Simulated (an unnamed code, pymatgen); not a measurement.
**Powder pattern of FeB2PbC2**

```cif
data_sample
_cell_length_a 2.87473
_cell_length_b 2.87473
_cell_length_c 9.24683
_cell_angle_alpha 90.0000
_cell_angle_beta 90.0000
_cell_angle_gamma 120.0000
_space_group_name_H-M_alt 'P-6m2'
_space_group_IT_number 187
loop_
_space_group_symop_operation_xyz
  'x,y,z'
  '-x+y,-x,-z'
  '-y,x-y,z'
  'x,y,-z'
  '-x+y,-x,z'
  '-y,x-y,-z'
  '-y,-x,-z'
  'x,x-y,z'
  '-x+y,y,-z'
  '-y,-x,z'
  'x,x-y,-z'
  '-x+y,y,z'
loop_
_atom_site_label
_atom_site_type_symbol
_atom_site_fract_x
_atom_site_fract_y
_atom_site_fract_z
_atom_site_occupancy
  Pb1 Pb 0.666667 0.333333 0.500000 1
  Fe1 Fe 0.000000 0.000000 0.000000 1
  C1 C 0.000000 0.000000 0.21315 1
  B1 B 0.666667 0.333333 0.20293 1
```

A made-up structure: cell and coordinates come from a PBE relaxation of a made-up starting structure.

Predict the lines for Mo Kα (mean) X-rays, λ = 0.71073 Å, 2° to 35° (lines of intensity 0.1 or more), with isotropic B of 0.86 Å² (Pb), 1.25 Å² (Fe), 1.4 Å² (C) and 2.09 Å² (B).

| 2θ (°) | d (Å) | I | hkl |
| --- | --- | --- | --- |
| 4.405 | 9.2468 | 100.0 | 001 |
| 8.816 | 4.6234 | 70.5 | 002 |
| 13.241 | 3.0823 | 15.8 | 003 |
| 16.413 | 2.4896 | 34.0 | 100 |
| 17.002 | 2.4040 | 93.9 | 101 |
| 17.686 | 2.3117 | 19.4 | 004 |
| 18.660 | 2.1920 | 40.2 | 102 |
| 21.146 | 1.9367 | 51.9 | 103 |
| 22.157 | 1.8494 | 1.9 | 005 |
| 24.218 | 1.6940 | 20.7 | 104 |
| 26.663 | 1.5411 | 4.8 | 006 |
| 27.699 | 1.4846 | 21.2 | 105 |
| 28.628 | 1.4374 | 13.8 | 110 |
| 28.979 | 1.4203 | 7.3 | 111 |
| 30.010 | 1.3726 | 16.3 | 112 |
| 31.212 | 1.3210 | 1.4 | 007 |
| 31.470 | 1.3104 | 8.9 | 106 |
| 31.661 | 1.3027 | 7.3 | 113 |
| 33.175 | 1.2448 | 3.9 | 200 |
| 33.483 | 1.2337 | 10.9 | 201 |
| 33.851 | 1.2206 | 13.7 | 114 |
| 34.393 | 1.2020 | 6.0 | 202 |

The strongest lines are 001 at 4.41°, 101 at 17.00° and 002 at 8.82°. Calculated with pymatgen: kinematic powder X-ray diffraction, neutral independent atoms without anomalous dispersion, Lorentz-polarisation factor of an unpolarised beam without monochromator.

Intensity goes as |F|² × multiplicity × Lorentz-polarisation factor, with F = Σ f exp(−B s²) × Σ exp 2πi(hx + ky + lz) over the elements, s = sin θ/λ (f in electrons):

| hkl | s (Å⁻¹) | Pb: f·T × phase sum | Fe: f·T × phase sum | C: f·T × phase sum | B: f·T × phase sum | abs F | m | LP | I |
| --- | --- | --- | --- | --- | --- | --- | --- | --- | --- |
| 001 | 0.054 | 80.34 × (-1.00) | 25.10 × (1.00) | 5.68 × (0.46) | 4.65 × (0.58) | 49.9 | 2 | 1351.1 | 100.0 |
| 110 | 0.348 | 52.46 × (1.00) | 13.14 × (1.00) | 1.83 × (2.00) | 1.39 × (2.00) | 72.1 | 6 | 29.9 | 13.8 |
| 100 | 0.201 | 67.13 × (-0.50-0.87i) | 19.05 × (1.00) | 3.36 × (2.00) | 2.48 × (-1.00-1.73i) | 63.3 | 6 | 95.2 | 34.0 |

For 001, |F| is 40 % of what all atoms in phase would give; for 001 it is 40 %.

Give the powder pattern for neutrons of λ = 2.41 Å (absorption by B left out), 2θ from 5° to 80° (lines of intensity 2 or more; no thermal factor).

```tsv
2θ (°)	d (Å)	I	hkl
14.976	9.2468	29.9	001
46.027	3.0823	26.1	003
57.896	2.4896	89.1	100
60.166	2.4040	100.0	101
62.834	2.3117	54.1	004
66.696	2.1920	2.5	102
76.951	1.9367	85.6	103
```

The strongest lines are 101 at 60.17°, 100 at 57.90° and 103 at 76.95°. These are simulated lines (pymatgen; kinematic powder neutron diffraction, constant wavelength, bound coherent scattering lengths of natural elements, Lorentz factor 1/(sin² θ cos θ), nuclear scattering alone).

Intensity goes as |F|² × multiplicity × Lorentz factor, with F = Σ b exp(−B s²) × Σ exp 2πi(hx + ky + lz) over the elements, s = sin θ/λ (b in fm):

| hkl | s (Å⁻¹) | Pb: b·T × phase sum | Fe: b·T × phase sum | C: b·T × phase sum | B: b·T × phase sum | abs F | m | L | I |
| --- | --- | --- | --- | --- | --- | --- | --- | --- | --- |
| 101 | 0.208 | 9.40 × (0.50+0.87i) | 9.45 × (1.00) | 6.65 × (0.46) | 5.30 × (-0.29-0.50i) | 16.6 | 12 | 4.6 | 100.0 |
| 004 | 0.216 | 9.40 × (1.00) | 9.45 × (1.00) | 6.65 × (1.20) | 5.30 × (0.76) | 30.9 | 2 | 4.3 | 54.1 |
| 003 | 0.162 | 9.40 × (-1.00) | 9.45 × (1.00) | 6.65 × (-1.28) | 5.30 × (-1.55) | 16.7 | 2 | 7.1 | 26.1 |

For 101, |F| is 39 % of what all atoms in phase would give; for 101 it is 39 %.

Scattering powers: Pb Z = 82, b = 9.405 fm, Fe Z = 26, b = 9.45 fm, C Z = 6, b = 6.646 fm and B Z = 5, b = 5.3 fm.

Natural B absorbs thermal neutrons strongly, which the calculation leaves out; a real measurement needs a thin or isotope-enriched sample.

Wall times of the underlying runs (FeB2PbC2), all on 4 threads of Arm Neoverse V2, shared host:

| program | run | level | atoms | k-mesh | cutoff | wall time |
| --- | --- | --- | --- | --- | --- | --- |
| pymatgen | X-ray powder pattern | – | – | – | – | 1.2 s |
| pymatgen | neutron powder pattern | – | – | – | – | 1.1 s |
| unnamed code | cell relaxation | PBE, spin-polarised | 6 | 10×10×4 | 420 eV | 58 s |

[Logs are printed without paths, hosts, clocks, repeated set-up lines and the standing remarks that a program may print on its own settings, such as how far it seeks lower states.]

[A formula made up here can match a known compound.]
